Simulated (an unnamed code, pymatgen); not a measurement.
# What does Co2CuSe2 look like in a diffractometer?

```cif
data_sample
_cell_length_a 3.49327
_cell_length_b 3.49327
_cell_length_c 12.42672
_cell_angle_alpha 90.0000
_cell_angle_beta 90.0000
_cell_angle_gamma 90.0000
_space_group_name_H-M_alt 'I4/mmm'
_space_group_IT_number 139
loop_
_space_group_symop_operation_xyz
  'x,y,z'
  '-x,-y,-z'
  '-y,x,z'
  'y,-x,-z'
  '-x,-y,z'
  'x,y,-z'
  'y,-x,z'
  '-y,x,-z'
  'x,-y,-z'
  '-x,y,z'
  '-y,-x,-z'
  'y,x,z'
  '-x,y,-z'
  'x,-y,z'
  'y,x,-z'
  '-y,-x,z'
  'x+1/2,y+1/2,z+1/2'
  '-x+1/2,-y+1/2,-z+1/2'
  '-y+1/2,x+1/2,z+1/2'
  'y+1/2,-x+1/2,-z+1/2'
  '-x+1/2,-y+1/2,z+1/2'
  'x+1/2,y+1/2,-z+1/2'
  'y+1/2,-x+1/2,z+1/2'
  '-y+1/2,x+1/2,-z+1/2'
  'x+1/2,-y+1/2,-z+1/2'
  '-x+1/2,y+1/2,z+1/2'
  '-y+1/2,-x+1/2,-z+1/2'
  'y+1/2,x+1/2,z+1/2'
  '-x+1/2,y+1/2,-z+1/2'
  'x+1/2,-y+1/2,z+1/2'
  'y+1/2,x+1/2,-z+1/2'
  '-y+1/2,-x+1/2,z+1/2'
loop_
_atom_site_label
_atom_site_type_symbol
_atom_site_fract_x
_atom_site_fract_y
_atom_site_fract_z
_atom_site_occupancy
  Se1 Se 0.500000 0.500000 0.12874 1
  Cu1 Cu 0.000000 0.000000 0.000000 1
  Co1 Co 0.500000 0.000000 0.250000 1
```

A made-up structure: cell and coordinates come from a PBEsol relaxation of a made-up starting structure.

Predict the lines for Co Kα (mean) X-rays, λ = 1.79026 Å, 10° to 80° (all lines), with isotropic B of 1.05 Å² (Se), 0.84 Å² (Cu) and 1.2 Å² (Co).

| 2θ (°) | d (Å) | I | hkl |
| --- | --- | --- | --- |
| 16.566 | 6.2134 | 25.8 | 002 |
| 30.874 | 3.3629 | 8.8 | 101 |
| 33.492 | 3.1067 | 1.4 | 004 |
| 39.169 | 2.6704 | 100.0 | 103 |
| 42.493 | 2.4701 | 12.1 | 110 |
| 45.905 | 2.2954 | 59.3 | 112 |
| 51.214 | 2.0711 | 0.3 | 006 |
| 52.465 | 2.0251 | 32.1 | 105 |
| 55.158 | 1.9335 | 42.5 | 114 |
| 61.659 | 1.7466 | 40.7 | 200 |
| 64.329 | 1.6815 | 1.9 | 202 |
| 68.668 | 1.5871 | 20.7 | 116 |
| 68.888 | 1.5826 | 1.7 | 107 |
| 70.376 | 1.5533 | 12.8 | 008 |
| 70.548 | 1.5500 | 1.5 | 211 |
| 72.021 | 1.5225 | 0.3 | 204 |
| 75.523 | 1.4617 | 24.9 | 213 |

The strongest lines are 103 at 39.17°, 112 at 45.91° and 114 at 55.16°. Calculated with pymatgen: kinematic powder X-ray diffraction, neutral independent atoms without anomalous dispersion, Lorentz-polarisation factor of an unpolarised beam without monochromator.

Intensity goes as |F|² × multiplicity × Lorentz-polarisation factor, with F = Σ f exp(−B s²) × Σ exp 2πi(hx + ky + lz) over the elements, s = sin θ/λ (f in electrons):

| hkl | s (Å⁻¹) | Se: f·T × phase sum | Cu: f·T × phase sum | Co: f·T × phase sum | abs F | m | LP | I |
| --- | --- | --- | --- | --- | --- | --- | --- | --- |
| 103 | 0.187 | 26.52 × (3.02) | 23.33 × (2.00) | 20.68 × (0.00) | 126.8 | 8 | 15.1 | 100.0 |
| 114 | 0.259 | 23.02 × (-3.98) | 20.18 × (2.00) | 17.58 × (-4.00) | 121.6 | 8 | 7.0 | 42.5 |
| 006 | 0.241 | 23.83 × (0.56) | 20.95 × (2.00) | 18.32 × (-4.00) | 18.0 | 2 | 8.3 | 0.3 |

For 103, |F| is 54 % of what all atoms in phase would give; for 006 it is 9 %.

Predict the lines for neutrons of λ = 1.909 Å, 5° to 90° (all lines), with no thermal factor.

```
2θ (°)   d (Å)      I  hkl
17.674  6.2134    1.3  002
32.978  3.3629    4.3  101
35.786  3.1067    0.9  004
41.885  2.6704  100.0  103
45.464  2.4701   38.7  110
49.144  2.2954   27.8  112
54.885  2.0711    1.0  006
56.242  2.0251   48.3  105
59.165  1.9335   24.9  114
66.252  1.7466   50.1  200
69.175  1.6815    0.5  202
73.944  1.5871   23.6  116
74.187  1.5826    2.9  107
75.829  1.5533   20.6  008
76.019  1.5500    2.2  211
77.647  1.5225    1.0  204
81.535  1.4617   73.9  213
```

The strongest lines are 103 at 41.88°, 213 at 81.53° and 200 at 66.25°. These are simulated lines (pymatgen; kinematic powder neutron diffraction, constant wavelength, bound coherent scattering lengths of natural elements, Lorentz factor 1/(sin² θ cos θ), nuclear scattering alone).

Scattering powers: Se Z = 34, b = 7.97 fm, Cu Z = 29, b = 7.718 fm and Co Z = 27, b = 2.49 fm.

Measured cost of the runs behind these results (Co2CuSe2), all on 4 threads of Arm Neoverse V1, shared host:

| program | run | level | atoms | k-mesh | cutoff | wall time |
| --- | --- | --- | --- | --- | --- | --- |
| pymatgen | X-ray powder pattern | – | – | – | – | 1.3 s |
| pymatgen | neutron powder pattern | – | – | – | – | 1.3 s |
| unnamed code | cell relaxation | PBEsol, spin-polarised | 5 | 11×11×11 | 420 eV | 2.4 min |

[Logs are printed without paths, hosts, clocks, repeated set-up lines and the standing remarks that a program may print on its own settings, such as how far it seeks lower states.]

[A formula made up here can match a known compound.]
